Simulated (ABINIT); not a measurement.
# Mg3SiS (Pm-3m): phonons by linear response

How does Mg3SiS (Pm-3m) vibrate, and is this structure a minimum?

Calculated with ABINIT 10.8.3; DFT LDA, scalar-relativistic, plane waves, HGH norm-conserving pseudopotentials.

This is a report of a sequence of runs, with most program output left out.

The structure was built from a prototype and need not be the compound's stable phase.

**1. The starting structure**

The structure is cubic, space group Pm-3m (No. 221). Conventional cell: a = 5.222 Å, b = 5.222 Å, c = 5.222 Å, α = 90.00°, β = 90.00°, γ = 90.00°. Si has 12 Mg at 3.69 Å nearest. Nearest to S lie 6 Mg at 2.61 Å. Mg has 2 S at 2.61 Å nearest. Farther neighbours and most contacts between anions are not listed.

**2. A probe with smearing**

A first run with smearing and empty bands tells whether the crystal has a gap, which decides between fixed occupations and smearing later on.

The input, probe.abi:

```
# ground state
tolvrs 1.0d-08
prtden 1
prtwf 1

# basis, mesh and filling
ecut 30.0
ixc 7
ngkpt 4 4 4
nshiftk 1
shiftk 0.0 0.0 0.0
istwfk *1
occopt 7
tsmear 0.005
nband 14
nstep 100
diemac 9.0
prtebands 0
prtgsr 0
useylm 1

# cell and atoms
acell 3*1.0 Angstrom
rprim 
    5.2224 0.0 0.0
    0.0 5.2224 0.0
    0.0 0.0 5.2224
ntypat 3
znucl 14 16 12
natom 5
typat 1 2 3 3 3
xred 
    0.0 0.0 0.0
    0.5 0.5 0.5
    0.5 0.5 0.0
    0.5 0.0 0.5
    0.0 0.5 0.5
pp_dirpath "./pseudo"
pseudos "Si.hgh, S.hgh, Mg.hgh"
```

On the command line:

```console
> OMP_NUM_THREADS=1 mpirun -n 4 abinit probe.abi > probe.log
```

Run time: 9.4 s. Hardware: 4 MPI ranks of Arm Neoverse V1, shared host; 37 s of CPU time.

Numbers from this step:

```yaml
volume_per_atom: 28.49 Å³
pressure: -9.147 GPa
gap_on_the_k_mesh: 0 eV
```

No gap opens on this mesh, so smearing is kept; the printed pressure holds the stress of the finite basis too.

**3. Rough relaxation**

The typed start is rough, so a first relaxation with smearing and loose thresholds takes it towards rest cheaply.

The input, prerelax.abi:

```
# relaxation
ionmov 2
optcell 2
dilatmx 1.15
chkdilatmx 0
ntime 40
tolmxf 3.0d-04
tolvrs 1.0d-10
prtwf 0
prtden 0
chksymtnons 0

# basis, mesh and filling
ecut 31.0
ecutsm 3.0
ixc 7
ngkpt 4 4 4
nshiftk 1
shiftk 0.0 0.0 0.0
istwfk *1
occopt 7
tsmear 0.005
nband 14
nstep 100
diemac 1000000.0
prtebands 0
prtgsr 0
useylm 1

# cell and atoms
acell 3*1.0 Angstrom
rprim 
    5.2224 0.0 0.0
    0.0 5.2224 0.0
    0.0 0.0 5.2224
ntypat 3
znucl 14 16 12
natom 5
typat 1 2 3 3 3
xred 
    0.0 0.0 0.0
    0.5 0.5 0.5
    0.5 0.5 0.0
    0.5 0.0 0.5
    0.0 0.5 0.5
pp_dirpath "./pseudo"
pseudos "Si.hgh, S.hgh, Mg.hgh"
```

On the command line:

```console
> OMP_NUM_THREADS=1 mpirun -n 4 abinit prerelax.abi > prerelax.log
```

The job ended after 1.7 min (4 MPI ranks; 6.9 min of CPU time).

The steps of the relaxation:

| step | energy less that of the first step (eV) | largest force (eV/Å) | volume (Å³) |
| --- | --- | --- | --- |
| 1 | 0.0000 | 0.0000 | 142.43 |
| 2 | -0.2204 | 0.0000 | 138.51 |
| 3 | 0.2140 | 0.0000 | 72.88 |
| 4 | -1.4673 | 0.0000 | 111.95 |
| 5 | -1.6859 | 0.0000 | 102.80 |
| 6 | -1.7110 | 0.0000 | 98.08 |
| 7 | -1.7120 | 0.0000 | 98.85 |

| conventional cell, symmetrised | before | after | change |
| --- | --- | --- | --- |
| a (Å) | 5.222 | 4.624 | -11.5 % |
| b (Å) | 5.222 | 4.624 | -11.5 % |
| c (Å) | 5.222 | 4.624 | -11.5 % |
| volume (Å³/atom) | 28.49 | 19.77 | -30.6 % |

The relaxed structure:

```cif
data_structure
_symmetry_space_group_name_H-M 'P 1'
_symmetry_Int_Tables_number 1
_cell_length_a 4.6237
_cell_length_b 4.6237
_cell_length_c 4.6237
_cell_angle_alpha 90.000
_cell_angle_beta 90.000
_cell_angle_gamma 90.000
_cell_volume 98.85
loop_
_atom_site_label
_atom_site_type_symbol
_atom_site_fract_x
_atom_site_fract_y
_atom_site_fract_z
_atom_site_occupancy
Si1 Si 0.00000 0.00000 0.00000 1
S2 S 0.50000 0.50000 0.50000 1
Mg3 Mg 0.50000 0.50000 0.00000 1
Mg4 Mg 0.50000 0.00000 0.50000 1
Mg5 Mg 0.00000 0.50000 0.50000 1
```

This step gave:

```yaml
volume_per_atom: 19.77 Å³
pressure: -0.01921 GPa
```

The volume changes by -30.6 % in this run and stands -30.6 % from the first cell.

**4. Rough relaxation**

The cell changed much, so the rough relaxation is repeated on a basis made for the new cell.

Edit prerelax.abi of step 3 so:

```diff
@@ -32,5 +32,5 @@
 rprim 
-    5.2224 0.0 0.0
-    0.0 5.2224 0.0
-    0.0 0.0 5.2224
+    4.623703434 0.0 0.0
+    0.0 4.623703434 0.0
+    0.0 0.0 4.623703434
 ntypat 3
```

The job ended after 12 s (4 MPI ranks).

Little changed from the start: no atom moved by 0.005 Å and no cell edge by 0.1 %.

The volume changes by +0.0 % in this run and stands -30.6 % from the first cell.

**5. Relaxation**

The harmonic expansion needs vanishing forces, and a free crystal bears no stress, so cell and atoms are brought to rest. Stress is more sensitive to the basis than forces are: the last 3 Ha under the cutoff are smoothed with ecutsm, and the cutoff is raised above that of the later runs.

The input, relax.abi:

```
# relaxation
ionmov 2
optcell 2
dilatmx 1.08
ntime 40
tolmxf 1.0d-05
tolvrs 1.0d-14
prtwf 0
prtden 0
chksymtnons 0

# basis, mesh and filling
ecut 38.0
ecutsm 3.0
ixc 7
ngkpt 6 6 6
nshiftk 1
shiftk 0.0 0.0 0.0
istwfk *1
occopt 3
tsmear 0.01
nband 14
nstep 100
diemac 1000000.0
prtebands 0
prtgsr 0
useylm 1

# cell and atoms
acell 3*1.0 Angstrom
rprim 
    4.623703437 0.0 0.0
    0.0 4.623703437 0.0
    0.0 0.0 4.623703437
ntypat 3
znucl 14 16 12
natom 5
typat 1 2 3 3 3
xred 
    0.0 0.0 0.0
    0.5 0.5 0.5
    0.5 0.5 0.0
    0.5 0.0 0.5
    0.0 0.5 0.5
pp_dirpath "./pseudo"
pseudos "Si.hgh, S.hgh, Mg.hgh"
```

On the command line:

```console
> OMP_NUM_THREADS=1 mpirun -n 4 abinit relax.abi > relax.log
```

The job ended after 79 s (4 MPI ranks; 5.3 min of CPU time).

Relaxation path:

| step | energy less that of the first step (eV) | largest force (eV/Å) | volume (Å³) |
| --- | --- | --- | --- |
| 1 | 0.0000 | 0.0000 | 98.85 |
| 2 | -0.0004 | 0.0000 | 98.99 |
| 3 | -0.0014 | 0.0000 | 99.76 |
| 4 | -0.0014 | 0.0000 | 99.77 |

| conventional cell, symmetrised | before | after | change |
| --- | --- | --- | --- |
| a (Å) | 4.624 | 4.638 | +0.3 % |
| b (Å) | 4.624 | 4.638 | +0.3 % |
| c (Å) | 4.624 | 4.638 | +0.3 % |
| volume (Å³/atom) | 19.77 | 19.95 | +0.9 % |

Final coordinates:

```xyz
5
Lattice="4.6380 0.0000 0.0000 0.0000 4.6380 0.0000 0.0000 0.0000 4.6380" Properties=species:S:1:pos:R:3 pbc="T T T"
Si    0.0000    0.0000    0.0000
S     2.3190    2.3190    2.3190
Mg    2.3190    2.3190    0.0000
Mg    2.3190    0.0000    2.3190
Mg    0.0000    2.3190    2.3190
```

Read from the output:

| Quantity | Value |
| --- | --- |
| volume per atom | 19.95 Å³ |
| pressure | 5.17e-5 GPa |

The volume changes by +0.9 % in this run and stands -30.0 % from the first cell.

**6. Ground state**

The response is built on these wavefunctions, so the potential is converged far more tightly than an energy would need. Smearing stays on, as the first look found no gap above 0.3 eV.

The input, gs.abi:

```
# ground state
tolvrs 1.0d-16
prtden 1
prtwf 1

# basis, mesh and filling
ecut 30.0
ixc 7
ngkpt 6 6 6
nshiftk 1
shiftk 0.0 0.0 0.0
istwfk *1
occopt 3
tsmear 0.01
nband 14
nstep 100
diemac 1000000.0
prtebands 0
prtgsr 0
useylm 1

# cell and atoms
acell 3*1.0 Angstrom
rprim 
    4.638016317 0.0 0.0
    0.0 4.638016317 0.0
    0.0 0.0 4.638016317
ntypat 3
znucl 14 16 12
natom 5
typat 1 2 3 3 3
xred 
    0.0 0.0 0.0
    0.5 0.5 0.5
    0.5 0.5 0.0
    0.5 0.0 0.5
    0.0 0.5 0.5
pp_dirpath "./pseudo"
pseudos "Si.hgh, S.hgh, Mg.hgh"
```

On the command line:

```console
> OMP_NUM_THREADS=1 mpirun -n 4 abinit gs.abi > gs.log
```

Wall time 16 s (4 MPI ranks); 65 s of CPU time.

Read from the output:

```
pressure : -0.08962 GPa
```

The cell stands at -0.090 GPa, close enough for phonons.

**7. Zone-centre response**

At q = 0 one unit cell holds all displacements. The response is solved for single atoms along the cell's directions, and symmetry skips those that follow from others. The crystal is treated as a metal, which screens a static field, so no field response is asked.

The input, dfpt_gamma.abi:

```

# common to the responses
getwfk_filepath "gso_WFK"
kptopt 2
nqpt 1
qpt 0.0 0.0 0.0
asr 0
chneut 0

# displacements
rfphon 1
rfatpol 1 5
rfdir 1 1 1
tolvrs 1.0d-10
prtwf 0

# basis, mesh and filling
ecut 30.0
ixc 7
ngkpt 6 6 6
nshiftk 1
shiftk 0.0 0.0 0.0
istwfk *1
occopt 3
tsmear 0.01
nband 14
nstep 100
diemac 1000000.0
prtebands 0
prtgsr 0
useylm 1

# cell and atoms
acell 3*1.0 Angstrom
rprim 
    4.638016317 0.0 0.0
    0.0 4.638016317 0.0
    0.0 0.0 4.638016317
ntypat 3
znucl 14 16 12
natom 5
typat 1 2 3 3 3
xred 
    0.0 0.0 0.0
    0.5 0.5 0.5
    0.5 0.5 0.0
    0.5 0.0 0.5
    0.0 0.5 0.5
pp_dirpath "./pseudo"
pseudos "Si.hgh, S.hgh, Mg.hgh"
```

On the command line:

```console
> OMP_NUM_THREADS=1 mpirun -n 4 abinit dfpt_gamma.abi > dfpt_gamma.log
```

The job ended after 2 min (4 MPI ranks; 7.9 min of CPU time).

This step gave:

```yaml
largest_acoustic_frequency_at_the_zone_centre_before_the_sum_rule: -3.01 cm⁻¹
highest_optical_zone_centre_mode_no_lo_to_term: 490.1 cm⁻¹
lowest_optical_zone_centre_mode: -163.2 cm⁻¹
```

The acoustic modes at Γ come out as far as 3.0 cm⁻¹ from zero, where they should vanish, a small numerical error. The lowest optical mode is imaginary, 163i cm⁻¹, an instability at this level and on this k mesh.

**8. Zone-centre analysis**

anaddb reads the merged derivatives and imposes the acoustic sum rule.

The input, anaddb.abi:

```
ddb_filepath "gamma_DDB"
output_file "anaddb.abo"
outdata_prefix "anaddb"
asr 1
chneut 1
enunit 2
eivec 1
nph1l 1
qph1l 0.0 0.0 0.0 1.0
```

The input, mrgddb.in:

```
gamma_DDB
merged
2
dfpt_gammao_DDB
gso_DDB
```

On the command line:

```console
> mrgddb < mrgddb.in > mrgddb.log
> OMP_NUM_THREADS=1 anaddb anaddb.abi > anaddb.log
```

Wall time 0.52 s (1 thread).

No LO-TO term; unit eigenvectors of the mass-weighted matrix, from anaddb's displacements. Modes at Γ, with each element's share of the kinetic energy (negative means imaginary):

| mode | frequency (cm⁻¹) | symmetry | Si % | S % | Mg % |
| --- | --- | --- | --- | --- | --- |
| 1 | -163.2 | T1u | 21 | 14 | 65 |
| 2 | -163.2 | T1u | 21 | 14 | 65 |
| 3 | -163.2 | T1u | 21 | 14 | 65 |
| 4 | -132.2 | T2u | 0 | 0 | 100 |
| 5 | -132.2 | T2u | 0 | 0 | 100 |
| 6 | -132.2 | T2u | 0 | 0 | 100 |
| 7 | 0.0 | acoustic | 21 | 24 | 55 |
| 8 | 0.0 | acoustic | 21 | 24 | 55 |
| 9 | 0.0 | acoustic | 21 | 24 | 55 |
| 10 | 133.0 | T1u | 58 | 26 | 16 |
| 11 | 133.0 | T1u | 58 | 26 | 16 |
| 12 | 133.0 | T1u | 58 | 26 | 16 |
| 13 | 490.1 | T1u | 0 | 36 | 64 |
| 14 | 490.1 | T1u | 0 | 36 | 64 |
| 15 | 490.1 | T1u | 0 | 36 | 64 |

Displacements in mode 1 (-163.2 cm⁻¹), the largest set to 1:
```
Si1  0.00  0.00  0.77
S2   0.00  0.00  0.58
Mg3  0.00  0.00  0.35
Mg4  0.00  0.00 -1.00
Mg5  0.00  0.00 -1.00
```

Displacements in mode 4 (-132.2 cm⁻¹), the largest set to 1:
```
Si1  0.00  0.00  0.00
S2   0.00  0.00  0.00
Mg3  0.00  0.00  0.00
Mg4  0.00  0.00  1.00
Mg5  0.00  0.00 -1.00
```

The rule moves no optical mode by more than 0.1 cm⁻¹.

**9. Phonons on a q mesh**

Linear response treats each wavevector in the unit cell, with no supercell; the 2×2×2 mesh fixes the range of the force constants to be had.

The input, dfpt_q.abi:

```
ndtset 3

# wavevectors
qpt1 0.5 0.0 0.0
qpt2 0.5 0.5 0.0
qpt3 0.5 0.5 0.5

# displacements
getwfk_filepath "gso_WFK"
getwfq_filepath "gso_WFK"
kptopt 3
nqpt 1
rfphon 1
rfatpol 1 5
rfdir 1 1 1
tolvrs 1.0d-10
prtwf 0

# basis, mesh and filling
ecut 30.0
ixc 7
ngkpt 6 6 6
nshiftk 1
shiftk 0.0 0.0 0.0
istwfk *1
occopt 3
tsmear 0.01
nband 14
nstep 100
diemac 1000000.0
prtebands 0
prtgsr 0
useylm 1

# cell and atoms
acell 3*1.0 Angstrom
rprim 
    4.638016317 0.0 0.0
    0.0 4.638016317 0.0
    0.0 0.0 4.638016317
ntypat 3
znucl 14 16 12
natom 5
typat 1 2 3 3 3
xred 
    0.0 0.0 0.0
    0.5 0.5 0.5
    0.5 0.5 0.0
    0.5 0.0 0.5
    0.0 0.5 0.5
pp_dirpath "./pseudo"
pseudos "Si.hgh, S.hgh, Mg.hgh"
```

On the command line:

```console
> OMP_NUM_THREADS=1 mpirun -n 4 abinit dfpt_q.abi > dfpt_q.log
```

The job ended after 33 min (4 MPI ranks; 2.2 h of CPU time).

This step gave:

```yaml
lowest_mode_on_the_q_mesh_acoustic_ones_at_the_zone_centre_apart: -163.7 cm⁻¹
```

Frequencies (cm⁻¹) before the sum rule at the irreducible wavevectors but Γ, which is solved apart; negative means imaginary. Frequencies by wavevector:

| q (fractions) | star | mode 1 | mode 2 | mode 3 | mode 4 | mode 13 | mode 14 | mode 15 |
| --- | --- | --- | --- | --- | --- | --- | --- | --- |
| 0.5 0 0 | 3 | -136.9 | -136.9 | -111.4 | -111.4 | 399 | 488.6 | 488.6 |
| 0.5 0.5 0 | 3 | -159.3 | -145.1 | -145.1 | -100.7 | 374.2 | 438.9 | 486.7 |
| 0.5 0.5 0.5 | 1 | -163.7 | -163.7 | -163.7 | -107 | 375.1 | 375.1 | 441.9 |

**10. Dispersion**

anaddb transforms the dynamical matrices to force constants and back along the path; points of the mesh come back as solved, but for the sum rule and, in polar crystals, the LO-TO term at Γ; the rest is interpolation.

The input, anaddb.abi:

```
ddb_filepath "all_DDB"
output_file "anaddb.abo"
outdata_prefix "anaddb"
ifcflag 1
ngqpt 2 2 2
nqshft 1
q1shft 0.0 0.0 0.0
asr 1
chneut 0
dipdip 0
dipquad 0
quadquad 0
enunit 0
eivec 0
nph1l 62
qph1l 
    0.0 0.0 0.0 1.0
    0.0 0.05 0.0 1.0
    0.0 0.1 0.0 1.0
    0.0 0.15 0.0 1.0
    0.0 0.2 0.0 1.0
    0.0 0.25 0.0 1.0
    0.0 0.3 0.0 1.0
    0.0 0.35 0.0 1.0
    0.0 0.4 0.0 1.0
    0.0 0.45 0.0 1.0
    0.0 0.5 0.0 1.0
    0.05 0.5 0.0 1.0
    0.1 0.5 0.0 1.0
    0.15 0.5 0.0 1.0
    0.2 0.5 0.0 1.0
    0.25 0.5 0.0 1.0
    0.3 0.5 0.0 1.0
    0.35 0.5 0.0 1.0
    0.4 0.5 0.0 1.0
    0.45 0.5 0.0 1.0
    0.5 0.5 0.0 1.0
    0.45 0.45 0.0 1.0
    0.4 0.4 0.0 1.0
    0.35 0.35 0.0 1.0
    0.3 0.3 0.0 1.0
    0.25 0.25 0.0 1.0
    0.2 0.2 0.0 1.0
    0.15 0.15 0.0 1.0
    0.1 0.1 0.0 1.0
    0.05 0.05 0.0 1.0
    0.0 0.0 0.0 1.0
    0.05 0.05 0.05 1.0
    0.1 0.1 0.1 1.0
    0.15 0.15 0.15 1.0
    0.2 0.2 0.2 1.0
    0.25 0.25 0.25 1.0
    0.3 0.3 0.3 1.0
    0.35 0.35 0.35 1.0
    0.4 0.4 0.4 1.0
    0.45 0.45 0.45 1.0
    0.5 0.5 0.5 1.0
    0.45 0.5 0.45 1.0
    0.4 0.5 0.4 1.0
    0.35 0.5 0.35 1.0
    0.3 0.5 0.3 1.0
    0.25 0.5 0.25 1.0
    0.2 0.5 0.2 1.0
    0.15 0.5 0.15 1.0
    0.1 0.5 0.1 1.0
    0.05 0.5 0.05 1.0
    0.0 0.5 0.0 1.0
    0.5 0.5 0.5 1.0
    0.5 0.5 0.45 1.0
    0.5 0.5 0.4 1.0
    0.5 0.5 0.35 1.0
    0.5 0.5 0.3 1.0
    0.5 0.5 0.25 1.0
    0.5 0.5 0.2 1.0
    0.5 0.5 0.15 1.0
    0.5 0.5 0.1 1.0
    0.5 0.5 0.05 1.0
    0.5 0.5 0.0 1.0
```

The input, mrgddb.in:

```
all_DDB
merged
4
dfpt_gammao_DDB
dfpt_qo_DS1_DDB
dfpt_qo_DS2_DDB
dfpt_qo_DS3_DDB
```

On the command line:

```console
> mrgddb < mrgddb.in > mrgddb.log
> OMP_NUM_THREADS=1 anaddb anaddb.abi > anaddb.log
```

Run time: 0.54 s. Hardware: 1 thread.

Read from the output:

* lowest frequency on the path: -163.7 cm⁻¹

Anaddb. The phonon branches at the labelled points (cm⁻¹):

| point | branch 1 | branch 2 | branch 3 | branch 4 | branch 12 | branch 13 | branch 14 | branch 15 |
| --- | --- | --- | --- | --- | --- | --- | --- | --- |
| Γ | -163 | -163 | -163 | -132 | 133 | 490 | 490 | 490 |
| halfway | -147 | -147 | -124 | -124 | 203 | 458 | 489 | 489 |
| X | -137 | -137 | -111 | -111 | 297 | 399 | 489 | 489 |
| halfway | -155 | -128 | -123 | -121 | 294 | 398 | 464 | 488 |
| M | -159 | -145 | -145 | -101 | 291 | 374 | 439 | 487 |
| halfway | -152 | -133 | -131 | -119 | 202 | 448 | 468 | 488 |
| Γ | -163 | -163 | -163 | -132 | 133 | 490 | 490 | 490 |
| halfway | -149 | -145 | -145 | -101 | 205 | 449 | 449 | 476 |
| R | -164 | -164 | -164 | -107 | 293 | 375 | 375 | 442 |
| halfway | -155 | -149 | -140 | -110 | 293 | 397 | 450 | 471 |
| X | -137 | -137 | -111 | -111 | 297 | 399 | 489 | 489 |
| jump to R | -164 | -164 | -164 | -107 | 293 | 375 | 375 | 442 |
| halfway | -162 | -153 | -153 | -109 | 292 | 375 | 422 | 465 |
| M | -159 | -145 | -145 | -101 | 291 | 374 | 439 | 487 |

The path dips to 164i cm⁻¹.

**11. Sums over the zone**

Sums over the zone need many more wavevectors than were solved, so the interpolation is sampled on a dense mesh.

The input, anaddb.abi:

```
ddb_filepath "all_DDB"
output_file "anaddb.abo"
outdata_prefix "anaddb"
ifcflag 1
ngqpt 2 2 2
nqshft 1
q1shft 0.0 0.0 0.0
asr 1
chneut 0
dipdip 0
dipquad 0
quadquad 0
prtdos 2
ng2qpt 10 10 10
dosdeltae 4.5563e-06
ntemper 11
temperinc 100.0
tempermin 0.0
```

On the command line:

```console
> OMP_NUM_THREADS=1 anaddb anaddb.abi > anaddb.log
```

The job ended after 0.97 s (1 thread).

Read from the output:

| Item | Value |
| --- | --- |
| share of modes beyond 3i cm⁻¹ on the dense interpolated mesh | 0.376 |

The phonon density of states has structure finer than the step of the table below, so its rows give means over 25 cm⁻¹, whole bins alone (the curve runs from -194 to 518 cm⁻¹). Peaks (cm⁻¹: height): -149.7: 0.103, -105.7: 0.138, 110.3: 0.0678, 130.3: 0.0787, 290.3: 0.0289, 486.3: 0.120.

Tetrahedra. The phonon density of states by wavenumber; means over each step:

wavenumber (cm⁻¹), phonon density of states (1/cm⁻¹/cell) and a bar:
```
     -175      0.001 
     -150      0.083 ##############################
     -125      0.058 #####################
     -100      0.063 #######################
      -75      0.005 ##
      -50      0.006 ##
      -25      0.006 ##
        0      0.006 ##
       25      0.009 ###
       50      0.014 #####
       75      0.021 ########
      100      0.039 ##############
      125      0.059 #####################
      150      0.030 ###########
      175      0.014 #####
      200      0.011 ####
      225      0.013 #####
      250      0.012 ####
      275      0.022 ########
      300      0.007 ###
      325      0.000 
      350      0.000 
      375      0.003 #
      400      0.019 #######
      425      0.015 #####
      450      0.023 ########
      475      0.048 #################
      500      0.012 ####
```

**12. Results**

- space group after relaxation: Pm-3m
- volume per atom: 20.0 Å³
- highest optical zone-centre mode (no LO-TO term): 490.1 cm⁻¹
- lowest optical zone-centre mode: -163.2 cm⁻¹
- q mesh: 2×2×2
- lowest mode on the q mesh (acoustic ones at the zone centre apart): -163.7 cm⁻¹
- imaginary modes on the q mesh: yes

**Reading.** Mg3SiS (Pm-3m) is unstable: a mode solved on the 2×2×2 mesh is imaginary, 164i cm⁻¹; its spectrum reaches 490 cm⁻¹. At the LDA level the optical modes of Mg3SiS (Pm-3m) at the zone centre run from 163i to 490 cm⁻¹, so the structure is a saddle point, with 6 modes beyond 10i cm⁻¹ there. The most unstable solved mode lies at q = (0.5, 0.5, 0.5), on the zone boundary, so the distortion that it points to doubles the cell. These are harmonic frequencies: anharmonic shifts and widths and the lattice's thermal expansion are left out. The Fermi-Dirac smearing of 0.01 Ha is an electronic temperature of 3158 K, which adds a pressure of its own and can shift the volume and soft modes. The HGH files keep few electrons and have no core correction, which is cheap but rough for Mg. In a metal the frequencies hang on the k mesh and the smearing, most of all near Kohn anomalies. The structure is a hypothetical one, built on a prototype.

[Host names and launcher messages were left out of these logs when they were recorded.]

[Logs are printed without paths, hosts, clocks, repeated set-up lines and the standing remarks that a program may print on its own settings, such as how far it seeks lower states.]

[Hosts, paths, dates, database ids (printed as entryN), source tags and the programs' standing remarks are cut or masked in the printed files.]
